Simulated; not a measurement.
# Scatterers in a linear Zn chain, part 2 of 5

Wanted: T(E), conductance and thermopower of the chain with each of a few defects.

DFT PBE, plane waves, PAW; relaxation of a chain's period (the session's first sound run).

So far. Step 2 (The relaxed wire): The cell's length comes to 2.569 Å with no moment. That is +13 % against the start, more than a small adjustment.

### 3. Bands of the perfect wire

This step: DFT PBE, plane waves, PAW; channels and complex bands of a perfect chain.

At the relaxed period the Bloch states of the perfect chain are found at each energy: those that move forward count the open channels, and those that decay describe how a disturbance dies away inside the wire itself. An energy step of 0.035 eV is under the 0.039 eV that the program asks for its thermal average at 300 K.

Input file input.yaml:

```yaml
crystal:
  lattice:
    - [7.5, 0.0, 0.0]
    - [0.0, 7.5, 0.0]
    - [0.0, 0.0, 2.5686676455]
  atoms:
    - { symbol: Zn, position: [0.5, 0.5, 0.0] }
kpoints:
  mp_grid: { grid: [1, 1, 32] }
scf:
  occupations: { method: fermi_dirac, width: 0.05 }
hamiltonian:
  xc: pbe
output:
  transmission:
    e_range: [-2, 2]
    de: 0.035
    kmesh: [1, 1]
    reduced_basis: true
    leads: [[0, 0]]
```

Launch:

```console
$ dft run input.yaml --threads 4 --pin off --max-ram 8192MiB --backend cpu --events-out ev --progress --plain --runs-dir out
```

Numbers of over 12 decimals in the logs are rounded to 6 here.

The log of the run:

```text
[...]
Crystal: 1 atoms, lattice volume = 144.488 Å³
Basis set: ecut = 420 eV, 2849 PW (Γ)
Bands: 10, of which v1, the nominal top of the filled ones, is band 6 counted from 1 (5 counted from 0)
Symmetry: 16 space group operations
[...]
k-points: 17 of 32
[...]
SCF iter   1: F=—  HF=-3318.082047 eV  |F-HF|=—  |Δ(HF+E_count)|=         —  Δρ=3.04e-3  dr2=2.24e-2  ethr=1.77e-3  ⟨swp⟩=6.1  Hψ=1076  notcnv=0
[...]
SCF iter   7: F=-3318.075556 eV  HF=-3318.075556 eV  |F-HF|=2.62e-10  |Δ(HF+E_count)|=   3.21e-7  Δρ=1.31e-6  dr2=2.78e-9  ethr=8.33e-10  ⟨swp⟩=3.6  Hψ=648  notcnv=0
SCF 1 converged in 7 iterations: F = -3318.075556 eV  dr2 = 2.78e-9
[...]
transmission: 4 of 24 steps passed
transmission: 8 of 24 steps passed
[...]
transmission: 24 of 24 steps passed
Second SCF, for the conductance: iteration 1, dr2 4.293e-4 eV
Second SCF, for the conductance: iteration 2, dr2 4.032e-5 eV
Second SCF, for the conductance: iteration 3, dr2 1.050e-5 eV
Second SCF, for the conductance: iteration 4, dr2 2.295e-7 eV
Second SCF, for the conductance: iteration 5, dr2 2.334e-9 eV
transmission: 4 of 24 steps passed
transmission: 8 of 24 steps passed
[...]
transmission: 24 of 24 steps passed
SCF converged after 7 iterations
Free energy (F): -3318.075556 eV
[...]
Internal energy: -3318.069084 eV  (E = F + TS)
E sigma→0 (E₀):  -3318.072320 eV
Entropy (-TS):   -0.006473 eV (-6.473 meV/atom)
Fermi energy:    -0.929978 eV
[...]
--- Band table (eV; the first three rows and the last of 17) ---
[...]
--- Transmission ---
  basis      : 497 plane waves across, 4 finite elements along
  points     : 1, standing for a mesh of 1 x 1
  filling    : by a second SCF (5 iterations) under fermi_dirac of width 0.025852 eV on a mesh of 1 x 1 x 146, whose Fermi level is -0.882989 eV
  energies   : 115 from -2.000000 to 1.990000 eV about the Fermi level, 0.035000 eV apart; the leads are filled to 0.000000 eV, and channels, transmission and decay are at -0.005000 eV
  crystal 0  : Zn1, at the sites [0, 0], period 2.5687 Å: whole cells are its period
    offset         : up to 0.0000 Å between an atom of the period and one for which it stands
    filled         : 0.0 meV over the level at which it is neutral
    channels       : 0.000000e0 a spin
    conductance    : 2.8711e13 S/m² at 300 K; may be off by some 0.3 % by where its bands' edges are placed, 0.1 % from the distance to neutral
    slowest decay  : 0.0150 /Å at (0.0000, 0.0000)
```

The job ended after 26 s (4 threads of Arm Neoverse V1, shared host; peak memory 0.48 GiB; 91 s of CPU time).

This step gave:

| Property | Result |
| --- | --- |
| energy at zero smearing | -3318.0723 eV |
| channels at the energy nearest the Fermi level, one spin | 0 |
| conductance of the lead as this run defines it | 0.2084 G₀ |
| slowest decay in the lead at the energy nearest the Fermi level | 0.015 Å⁻¹ |
| band gap | 0.1636 eV |

Table of open channels of the lead, one spin by energy, zero at the Fermi level:

energy (eV), open channels of the lead, one spin and a bar:
```
    -2.00       1.00 ########
    -1.90       1.00 ########
    -1.79       1.00 ########
    -1.69       1.00 ########
    -1.58       1.00 ########
    -1.48       1.00 ########
    -1.37       1.00 ########
    -1.23       1.00 ########
    -1.12       1.00 ########
    -1.02       1.00 ########
    -0.92       1.00 ########
    -0.81       1.00 ########
    -0.70       1.00 ########
    -0.60       1.00 ########
    -0.49       1.00 ########
    -0.39       1.00 ########
    -0.28       1.00 ########
    -0.18       1.00 ########
    -0.07       1.00 ########
    -0.01       0.00 
     0.07       0.00 
     0.17       2.00 ###############
     0.28       2.00 ###############
     0.38       2.00 ###############
     0.48       2.00 ###############
     0.59       2.00 ###############
     0.69       3.00 ######################
     0.80       3.00 ######################
     0.91       3.00 ######################
     1.01       3.00 ######################
     1.11       3.00 ######################
     1.22       3.00 ######################
     1.36       3.00 ######################
     1.47       3.00 ######################
     1.57       3.00 ######################
     1.68       3.00 ######################
     1.78       4.00 ##############################
     1.89       4.00 ##############################
     1.99       4.00 ##############################
```

The slowest values at each energy, most degenerate partners merged, listed up to 1.5 1/Å. The Im kz of the slowest decaying states by energy, zero at the Fermi level:

```csv
energy (eV),decay 1 (Å⁻¹),decay 2 (Å⁻¹),decay 3 (Å⁻¹),decay 4 (Å⁻¹)
-2.000,0.662,1.01,1.17,1.30
-1.790,0.632,0.982,1.15,1.28
-1.615,0.605,0.957,1.13,1.27
-1.405,0.570,0.927,1.10,1.25
-1.195,0.531,0.895,1.08,1.23
-0.985,0.489,0.862,1.05,1.21
-0.810,0.450,0.834,1.03,1.20
-0.600,0.396,0.799,0.999,1.18
-0.390,0.333,0.762,0.970,1.16
-0.215,0.269,0.730,0.946,1.14
-0.005,0.0150,0.159,0.690,0.916
0.205,0.0320,0.648,0.884,1.10
0.415,0.0302,0.602,0.852,1.07
0.590,0.0128,0.561,0.824,1.05
0.800,0.508,0.789,1.03,1.07
1.010,0.449,0.753,1.00,1.05
1.185,0.393,0.721,0.983,1.02
1.395,0.313,0.681,0.957,0.995
1.605,0.203,0.639,0.930,0.966
1.815,0.593,0.902,0.935,1.00
```

By hand: the program gives 2.8711 × 10^13 S/m² over the cell's cross-section of 56.25 Å² = 5.625 × 10^-19 m², so one cell conducts 1.615 × 10^-5 S. Divided by G0 = 2e²/h = 7.748 × 10^-5 S this is 0.208 G0, a resistance of 61.9 kΩ.

At the computed energy nearest the Fermi level there are 0 channels a spin, and the thermal average gives 0.208 G₀; the gap is 0.16 eV.

### 4. Relaxation of the scattering region, spin none, defect two Zn replaced by C, 2 periods apart

This step: DFT PBE, plane waves, PAW; relaxation of a junction in a chain, ends held.

System of this step: linear Zn chain, two Zn replaced by C, 2 periods apart. The cell holds 14 atoms: 12 Zn and 2 C. Its edges and angles: a = 7.500 Å, b = 7.500 Å, c = 34.305 Å, α = 90.0°, β = 90.0°, γ = 90.0°. Regions: held atoms, 8 atoms (8 Zn); free atoms, 6 atoms (4 Zn and 2 C). Vacuum lies along a and b. The structure's axis is c.

6 atoms at the defect are free to relax, while 8 stay where the perfect chain has them, so that the ends still repeat as a lead.

Input file input.yaml:

```yaml
crystal:
  lattice:
    - [7.5, 0.0, 0.0]
    - [0.0, 7.5, 0.0]
    - [0.0, 0.0, 34.3053470375]
  atoms:
    - { symbol: Zn, position: [0.5, 0.5, 0.0] }
    - { symbol: Zn, position: [0.5, 0.5, 0.074876597] }
    - { symbol: Zn, position: [0.5, 0.5, 0.149753194] }
    - { symbol: Zn, position: [0.5, 0.5, 0.224629791] }
    - { symbol: Zn, position: [0.5, 0.5, 0.299506388] }
    - { symbol: Zn, position: [0.5, 0.5, 0.374382985] }
    - { symbol: C, position: [0.5, 0.5, 0.437191493] }
    - { symbol: Zn, position: [0.5, 0.5, 0.5] }
    - { symbol: C, position: [0.5, 0.5, 0.562808507] }
    - { symbol: Zn, position: [0.5, 0.5, 0.625617015] }
    - { symbol: Zn, position: [0.5, 0.5, 0.700493612] }
    - { symbol: Zn, position: [0.5, 0.5, 0.775370209] }
    - { symbol: Zn, position: [0.5, 0.5, 0.850246806] }
    - { symbol: Zn, position: [0.5, 0.5, 0.925123403] }
kpoints:
  mp_grid: { grid: [1, 1, 2] }
scf:
  occupations: { method: fermi_dirac, width: 0.05 }
hamiltonian:
  xc: pbe
relax:
  constraints: [{ sites: [0, 1, 2, 3, 10, 11, 12, 13] }]
  f_tol: 0.03
  max_steps: 40
```

The log of the run:

```text
Warning: crystal.symmetry: narrowed to the stabiliser of the relax constraints — unitary ops 16 → 8; lowered at sites 4, 10 (the operations that carried what is held of a site onto what its image site leaves free; the constrained walk keeps no symmetry that its constraints do not admit)
[...]
Crystal: 14 atoms, lattice volume = 1929.676 Å³
Basis set: ecut = 420 eV, 37683 PW (Γ), exchange–correlation on 108×108×480 points (8 copies of the dense FFT grid, shifted against one another)
Bands: 92, of which v1, the nominal top of the filled ones, is band 76 counted from 1 (75 counted from 0)
Symmetry: 8 space group operations
k-points: 2
[...]
SCF iter   1: F=—  HF=-40309.678056 eV  |F-HF|=—  |Δ(HF+E_count)|=         —  Δρ=1.33e-2  dr2=3.25e1  ethr=1.77e-3  ⟨swp⟩=14.0  Hψ=1071  notcnv=0  defer=3
[...]
SCF iter  11: F=-40308.552876 eV  HF=-40308.552879 eV  |F-HF|=2.28e-6  |Δ(HF+E_count)|=   1.40e-6  Δρ=9.19e-6  dr2=2.17e-6  ethr=1.48e-8  ⟨swp⟩=4.5  Hψ=519  notcnv=0
SCF 1 converged in 11 iterations: F = -40308.552876 eV  dr2 = 2.17e-6
[...]
relax step   1: F+E_penalty+E_count = -40308.55287626 eV  Δ(F+E_penalty+E_count) = +0.000e0 eV  max|allowed force component| = 1.256e0 eV/Å  Δτ_max = 0.0000 Å  (11 SCF iters, dr2 threshold 2.25e-5 eV, accepted)
[...]
SCF iter   8: F=-40309.210492 eV  HF=-40309.210535 eV  |F-HF|=4.35e-5  |Δ(HF+E_count)|=   1.86e-5  Δρ=4.23e-5  dr2=3.17e-5  ethr=6.49e-8  ⟨swp⟩=3.0  Hψ=672  notcnv=0
SCF 2 converged in 8 iterations: F = -40309.210492 eV  dr2 = 3.17e-5
relax step   2: F+E_penalty+E_count = -40309.21049185 eV  Δ(F+E_penalty+E_count) = -6.576e-1 eV  max|allowed force component| = 1.048e0 eV/Å  Δτ_max = 0.1948 Å  (8 SCF iters, dr2 threshold 9.87e-5 eV, accepted)
SCF iter   1: F=—  HF=-40309.772565 eV  |F-HF|=—  |Δ(HF+E_count)|=         —  Δρ=5.74e-3  dr2=4.70e-1  ethr=2.40e-3  ⟨swp⟩=4.5  Hψ=539  notcnv=0
[...]
SCF iter   9: F=-40309.662328 eV  HF=-40309.662339 eV  |F-HF|=1.11e-5  |Δ(HF+E_count)|=   1.75e-5  Δρ=1.46e-5  dr2=1.38e-5  ethr=4.52e-8  ⟨swp⟩=4.0  Hψ=579  notcnv=0
SCF 3 converged in 9 iterations: F = -40309.662328 eV  dr2 = 1.38e-5
[...]
relax step   3: F+E_penalty+E_count = -40309.66232800 eV  Δ(F+E_penalty+E_count) = -4.518e-1 eV  max|allowed force component| = 8.222e-1 eV/Å  Δτ_max = 0.1949 Å  (9 SCF iters, dr2 threshold 6.87e-5 eV, accepted)
[...]
relax step   4: F+E_penalty+E_count = -40309.80914773 eV  Δ(F+E_penalty+E_count) = -1.468e-1 eV  max|allowed force component| = 4.145e-1 eV/Å  Δτ_max = 0.1948 Å  (7 SCF iters, dr2 threshold 1.00e-4 eV, accepted)
[...]
relax step   5: F+E_penalty+E_count = -40309.87829119 eV  Δ(F+E_penalty+E_count) = -6.914e-2 eV  max|allowed force component| = 1.374e-1 eV/Å  Δτ_max = 0.2000 Å  (8 SCF iters, dr2 threshold 4.36e-5 eV, accepted)
[...]
relax step   6: F+E_penalty+E_count = -40309.91308386 eV  Δ(F+E_penalty+E_count) = -3.479e-2 eV  max|allowed force component| = 1.087e-1 eV/Å  Δτ_max = 0.1919 Å  (10 SCF iters, dr2 threshold 2.07e-6 eV, accepted)
[...]
relax step   7: F+E_penalty+E_count = -40309.92571865 eV  Δ(F+E_penalty+E_count) = -1.263e-2 eV  max|allowed force component| = 1.147e-1 eV/Å  Δτ_max = 0.1943 Å  (10 SCF iters, dr2 threshold 1.30e-6 eV, accepted)
[...]
relax step   8: F+E_penalty+E_count = -40309.92753894 eV  Δ(F+E_penalty+E_count) = -1.820e-3 eV  max|allowed force component| = 3.183e-2 eV/Å  Δτ_max = 0.0561 Å  (7 SCF iters, dr2 threshold 8.24e-6 eV, accepted)
[...]
relax step   9: F+E_penalty+E_count = -40309.92761275 eV  Δ(F+E_penalty+E_count) = -7.381e-5 eV  max|allowed force component| = 3.326e-2 eV/Å  Δτ_max = 0.0118 Å  (8 SCF iters, accepted)
SCF iter   1: F=—  HF=-40309.927862 eV  |F-HF|=—  |Δ(HF+E_count)|=         —  Δρ=8.43e-5  dr2=3.06e-4  ethr=7.12e-6  ⟨swp⟩=2.0  Hψ=272  notcnv=0
[...]
SCF iter   6: F=-40309.927638 eV  HF=-40309.927638 eV  |F-HF|=5.92e-8  |Δ(HF+E_count)|=   1.12e-7  Δρ=1.78e-6  dr2=7.78e-8  ethr=6.58e-11  ⟨swp⟩=5.0  Hψ=660  notcnv=0
SCF 10 converged in 6 iterations: F = -40309.927638 eV  dr2 = 7.78e-8
relax step  10: F+E_penalty+E_count = -40309.92763799 eV  Δ(F+E_penalty+E_count) = -2.524e-5 eV  max|allowed force component| = 4.275e-3 eV/Å  Δτ_max = 0.0033 Å  (6 SCF iters, accepted)
SCF converged after 6 iterations
Free energy (F): -40309.927638 eV
[...]
Internal energy: -40309.826748 eV  (E = F + TS)
E sigma→0 (E₀):  -40309.877193 eV
Entropy (-TS):   -0.100890 eV (-7.206 meV/atom)
Fermi energy:    -1.768814 eV
[...]
--- Forces (eV/Å), atoms counted from 1 ---
  atom   1  Zn    -0.00000000     0.00000000    -0.02681341
  atom   2  Zn    -0.00000000    -0.00000000    -0.03084058
  atom   3  Zn    -0.00000000    -0.00000000    -0.03143962
  atom   4  Zn     0.00000000    -0.00000000     0.84388306
  atom   5  Zn    -0.00000000    -0.00000000    -0.00031971
  atom   6  Zn     0.00000000    -0.00000000     0.00100914
  atom   7  C     -0.00000000     0.00000000    -0.00250825
  atom   8  Zn     0.00000000     0.00000000     0.00427521
  atom   9  C     -0.00000000    -0.00000000    -0.00365398
  atom  10  Zn     0.00000000    -0.00000000     0.00025697
  atom  11  Zn    -0.00000000     0.00000000    -0.51324172
  atom  12  Zn    -0.00000000     0.00000000    -0.14970771
  atom  13  Zn    -0.00000000     0.00000000    -0.05929721
  atom  14  Zn    -0.00000000     0.00000000    -0.03164154
  max |Σ_I F_I| component: 3.93e-5 eV/Å
--- Relaxed structure (10 steps of the walk, 10 accepted, 0 SCFs on fresh bases) ---
  F+E_penalty+E_count = -40309.92763799 eV   max|allowed force component| = 4.275e-3 eV/Å
  atoms:
    - { symbol: Zn, position: [0.5, 0.5, 0.0] }
    - { symbol: Zn, position: [0.5, 0.5, 0.074877] }
    - { symbol: Zn, position: [0.5, 0.5, 0.149753] }
    - { symbol: Zn, position: [0.5, 0.5, 0.224630] }
    - { symbol: Zn, position: [0.5, 0.5, 0.327896] }
    - { symbol: Zn, position: [0.5, 0.5, 0.406311] }
    - { symbol: C, position: [0.5, 0.5, 0.462869] }
    - { symbol: Zn, position: [0.5, 0.5, 0.515787] }
    - { symbol: C, position: [0.5, 0.5, 0.568717] }
    - { symbol: Zn, position: [0.5, 0.5, 0.625181] }
    - { symbol: Zn, position: [0.5, 0.5, 0.700494] }
    - { symbol: Zn, position: [0.5, 0.5, 0.775370] }
    - { symbol: Zn, position: [0.5, 0.5, 0.850247] }
    - { symbol: Zn, position: [0.5, 0.5, 0.925123] }
```

The job ended after 65 s (4 threads; peak memory 2.3 GiB; 4.2 min of CPU time).

Step by step:

```csv
step,energy less that of the first step (eV),largest force component (eV/Å)
1,0.0000,1.2564
2,-0.6576,1.0485
3,-1.1095,0.8222
4,-1.2563,0.4145
5,-1.3254,0.1374
6,-1.3602,0.1087
7,-1.3728,0.1147
8,-1.3747,0.0318
9,-1.3747,0.0333
10,-1.3748,0.0043
```

The atoms that moved most (Å):

```csv
atom,dx,dy,dz,length
Zn6,0.000,0.000,1.095,1.095
Zn5,0.000,0.000,0.974,0.974
C7,0.000,0.000,0.881,0.881
Zn8,0.000,0.000,0.542,0.542
C9,0.000,0.000,0.203,0.203
Zn10,0.000,0.000,-0.015,0.015
```

The relaxed structure:

```cif
data_structure
_symmetry_space_group_name_H-M 'P 1'
_symmetry_Int_Tables_number 1
_cell_length_a 7.5000
_cell_length_b 7.5000
_cell_length_c 34.3053
_cell_angle_alpha 90.000
_cell_angle_beta 90.000
_cell_angle_gamma 90.000
_cell_volume 1929.68
loop_
_atom_site_label
_atom_site_type_symbol
_atom_site_fract_x
_atom_site_fract_y
_atom_site_fract_z
_atom_site_occupancy
Zn1 Zn 0.50000 0.50000 0.00000 1
Zn2 Zn 0.50000 0.50000 0.07488 1
Zn3 Zn 0.50000 0.50000 0.14975 1
Zn4 Zn 0.50000 0.50000 0.22463 1
Zn5 Zn 0.50000 0.50000 0.32790 1
Zn6 Zn 0.50000 0.50000 0.40631 1
C7 C 0.50000 0.50000 0.46287 1
Zn8 Zn 0.50000 0.50000 0.51579 1
C9 C 0.50000 0.50000 0.56872 1
Zn10 Zn 0.50000 0.50000 0.62518 1
Zn11 Zn 0.50000 0.50000 0.70049 1
Zn12 Zn 0.50000 0.50000 0.77537 1
Zn13 Zn 0.50000 0.50000 0.85025 1
Zn14 Zn 0.50000 0.50000 0.92512 1
```

Numbers from this step:

```yaml
energy_at_zero_smearing: -40309.8772 eV
```

The largest force component on a free atom ends at 0.004 eV/Å, under the limit of 0.03. The first C ends nearest to Zn at 1.82 Å and Zn at 1.94 Å. 3 atoms of the wire itself, hydrogen apart, moved by over 0.45 Å, up to 1.10 Å.

(Continued in part 3 of 5.)

[Logs are printed without paths, hosts, clocks, repeated set-up lines and the standing remarks that a program may print on its own settings, such as how far it seeks lower states.]

[Hosts, paths, dates, database ids (printed as entryN), source tags and the programs' standing remarks are cut or masked in the printed files.]
